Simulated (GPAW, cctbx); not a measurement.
# Bonding in Zr3NbC4 as X-rays see it

Question: by how much does bonding change the structure factors of Zr3NbC4?

The cell is our own: ordered rocksalt alloy in the eight-atom cube, 1 of 4 Zr sites given to Nb. All numbers below are calculated.

## 1. Relax the structure

The density hangs on the geometry, so cell and atoms are relaxed first, with the symmetry held. The cutoff is set higher than for the density because stress converges slowly with plane waves.

Settings: GPAW 26.7.0, PBE, 650 eV, 4×4×4 k-points, Fermi–Dirac width 0.1 eV, BFGS to 0.02 eV/Å.

```text
cell
1.0
     4.657500000    0.000000000    0.000000000
     0.000000000    4.657500000    0.000000000
     0.000000000    0.000000000    4.657500000
Nb C Zr
1 4 3
Direct
0.000000000 0.000000000 0.000000000
0.500000000 0.000000000 0.000000000
0.500000000 0.500000000 0.500000000
0.000000000 0.000000000 0.500000000
0.000000000 0.500000000 0.000000000
0.000000000 0.500000000 0.500000000
0.500000000 0.000000000 0.500000000
0.500000000 0.500000000 0.000000000
```

```console
$ OMP_NUM_THREADS=1 mpirun -n 4 gpaw python run.py > gpaw.log
```

```text
BFGS:    0      -75.888264        0.199011
BFGS:    1      -75.889776        0.179483
BFGS:    2      -75.895921        0.003205
cell  4.6407 4.6407 4.6407  90.00 90.00 90.00
volume 99.940 A^3, largest force 0.000 eV/A, largest stress 0.04 GPa
```

After 2 steps the volume has changed by -1.1 % and the energy by -0.008 eV; the largest stress left is 0.04 GPa. It took 70 s on 4 cores of Arm Neoverse N1 (shared host), peak memory 0.87 GiB.

Relaxed structure: Pm-3m (no. 221), a = 4.6407 Å, b = 4.6407 Å, c = 4.6407 Å, α = 90.00°, β = 90.00°, γ = 90.00°.

| atom | mult. | x | y | z |
| --- | --- | --- | --- | --- |
| Nb1 | 1 | 0 | 0 | 0 |
| Zr1 | 3 | 0 | 1/2 | 1/2 |
| C1 | 3 | 1/2 | 0 | 0 |
| C2 | 1 | 1/2 | 1/2 | 1/2 |

## 2. Density and charge transfer

X-rays see the whole electron density, so the PAW density is rebuilt with its core regions. Subtracting spherical free atoms from the same code cancels the cores and leaves the deformation density Δρ, the part due to bonding.

Settings: PBE, 600 eV, 7×7×7 k-points, Fermi–Dirac width 0.1 eV; primitive cell of 8 atoms.

```console
$ OMP_NUM_THREADS=1 mpirun -n 4 gpaw python run.py > gpaw.log
```

```text
|iter:   1|       0s |  -87.209309 | +0.32 |       |
|iter:   2|       3s |  -83.535092 | -0.74 | -0.78 |
|iter:   3|       6s |  -76.460792 | +0.38 | -0.85 |
...
|iter:  18|      49s |  -75.894649c| -7.12 | -6.39c|
|iter:  19|      51s |  -75.894649c| -7.38 | -6.91c|
|iter:  20|      53s |  -75.894649c| -7.68c| -7.12c|
```

```text
grid (54, 54, 54)  electrons 185.000  moved by bonding 2.209 e
deformation density beyond 0.5 A of the nuclei: max 0.103, min -0.169 e/A^3
atom        x       y       z   Voronoi charge  moment
Nb1    0.0000  0.0000  0.0000      0.754       0.00
Zr2    0.0000  0.5000  0.5000      0.417       0.00
Zr3    0.5000  0.0000  0.5000      0.417       0.00
Zr4    0.5000  0.5000  0.0000      0.417       0.00
C 5    0.5000  0.0000  0.0000     -0.504       0.00
C 6    0.5000  0.5000  0.5000     -0.495       0.00
C 7    0.0000  0.0000  0.5000     -0.504       0.00
C 8    0.0000  0.5000  0.0000     -0.504       0.00
mean inner potential of superposed free atoms 26.771 V
total magnetic moment 0.000 muB
```

Deformation density in a plane through the shortest contact of the Nb atom at the origin, in 0.01 e/Å³ (clipped at ±99); x from -1.6 to 3.9 Å, y from 2.4 down to -2.4 Å:

```text
  3   3   9   7   .   .   9   8   2   3   .   .   1   2   6  10
 -2   1   8   7   .   .   9   6  -1  -3   .   .  -5  -2   4   9
 -7  -1   5   8  10  10   8   3  -3  -7   0   2  -6  -5   1   6
 -1  -1   1   2   4   4   2   0  -1   0   3   4   0  -1   0   1
  5   1  -5 -12 -10 -11 -11  -3   3   6   9   9   7   4  -1  -9
  9   4 -10 -13   .  -4 -14  -6   7   9   6   .   8   8  -1 -13
 10   6  -8  -2   .   .  -6  -5   8   8   .   .   6  10   0  -9
  9   4 -10 -13   .  -4 -14  -6   7   9   6   .   8   8  -1 -13
  5   1  -5 -12 -10 -11 -11  -3   3   6   9   9   7   4  -1  -9
 -1  -1   1   2   4   4   2   0  -1   0   3   4   0  -1   0   1
 -7  -1   5   8  10  10   8   3  -3  -7   0   2  -6  -5   1   6
 -2   1   8   7   .   .   9   6  -1  -3   .   .  -5  -2   4   9
  3   3   9   7   .   .   9   8   2   3   .   .   1   2   6  10
```

Atoms in or within 0.15 Å of the plane: Nb (0.0, 0.0), Zr (2.3, 2.3), Zr (2.3, -2.3), C (2.3, 0.0), C (0.0, 2.3), C (0.0, -2.3) Å. Dots mark points within about 0.45 Å of a nucleus; large values next to them are atomic features.

C gains most (-0.50 e) and Nb loses most (+0.75 e), in averages over each element's sites; C is the most electronegative element, but the order of the others doesn't follow electronegativity. Such charges fall far short of formal ones, since overlapping free atoms already put density on their neighbours. Along the shortest contact from the Nb atom at the map's origin, Nb–C at 2.32 Å, Δρ is +0.03 e/Å³ at the midpoint and highest, +0.10, 1.55 Å from Nb (points within 0.5 Å of a nucleus left out): little sits at the middle, as in a polar contact, whose build-up shifts to the more electronegative atom. At the midpoints of other shortest contacts it is +0.05 (Zr–C, 2.32 Å), 0.00 (Nb–Zr, 3.28 Å) and -0.02 (Zr–Zr, 3.28 Å) e/Å³. Point values carry grid noise of about 0.01 e/Å³. The run needed 20 iterations, 75 s.

## 3. From the density to structure factors

The Fourier components of Δρ, added to those of the free atoms, give the static X-ray structure factors; the Mott–Bethe relation turns them into the Fourier components V of the potential that fast electrons feel.

```text
static structure factors of the conventional cell: F in electrons, V (Mott-Bethe) in volts
   h  k  l      d  |F| table  |F| free   |F| DFT   change   |V| free  |V| DFT  change %
   0  1  0  4.6407     1.260     1.189     0.928   -0.261     0.187    0.071    -61.8
   0  1  1  3.2815     1.145     1.113     0.908   -0.205     0.056    0.046    -18.6
   1  1  1  2.6793   113.926   113.865   112.293   -1.572     7.617    8.134      6.8
   0  2  0  2.3203   136.968   136.868   137.395    0.526    11.885   11.755     -1.1
   0  2  1  2.0754     0.772     0.776     0.646   -0.130     0.044    0.070     58.1
   1  2  1  1.8946     0.701     0.701     0.629   -0.072     0.049    0.061     24.0
   0  2  2  1.6407   118.122   118.183   118.147   -0.036     8.249    8.254      0.1
   1  2  2  1.5469     0.566     0.565     0.589    0.024     0.048    0.045     -5.4
   0  3  0  1.5469     0.566     0.565     0.552   -0.014     0.048    0.049      3.1
   0  3  1  1.4675     0.537     0.539     0.556    0.017     0.046    0.044     -3.8
   1  3  1  1.3992    91.880    92.001    92.399    0.398     4.040    4.005     -0.9
   2  2  2  1.3397   106.481   106.685   106.515   -0.169     6.446    6.460      0.2
   0  3  2  1.2871     0.478     0.490     0.544    0.054     0.039    0.035    -10.7
   1  3  2  1.2403     0.465     0.480     0.542    0.062     0.037    0.032    -12.0
```

The largest X-ray change is -1.57 e on 111, 1.4 % of |F|. For electrons V goes as (Z − F)/g², so a change of F counts against Z − F, which is small at low angle and wherever the atoms' terms cancel: |V| of 010 moves by -61.8 % (0.19 to 0.07 V) against -22.0 % in |F|. These compare absolute values; so weak a component may also change sign. The last three rows change by 0.17 e or less, against 1.57 e at the top: the effect is concentrated at low angle. The tabulated Hartree–Fock atoms differ from the free DFT atoms by up to 0.20 e, so the choice of reference atom matters too.

## 4. Answer

Bonding moves 2.21 e in the primitive cell of Zr3NbC4 and changes the structure factors of the conventional cell in the table above by at most 1.57 e (111, 1.4 %). The shortest bond, Nb–C, has Δρ = +0.03 e/Å³ at its midpoint, low for a shared bond; with the charge transfer this is a polar contact. Limits: static density, frozen cores, no spin–orbit coupling.

[Outputs are excerpts: Python notices, other lines and further rows are left out; steps that failed or that the build refused (PBEsol, TPSS) are not shown.]

[Logs are printed without paths, hosts, clocks, repeated set-up lines and the standing remarks that a program may print on its own settings, such as how far it seeks lower states.]
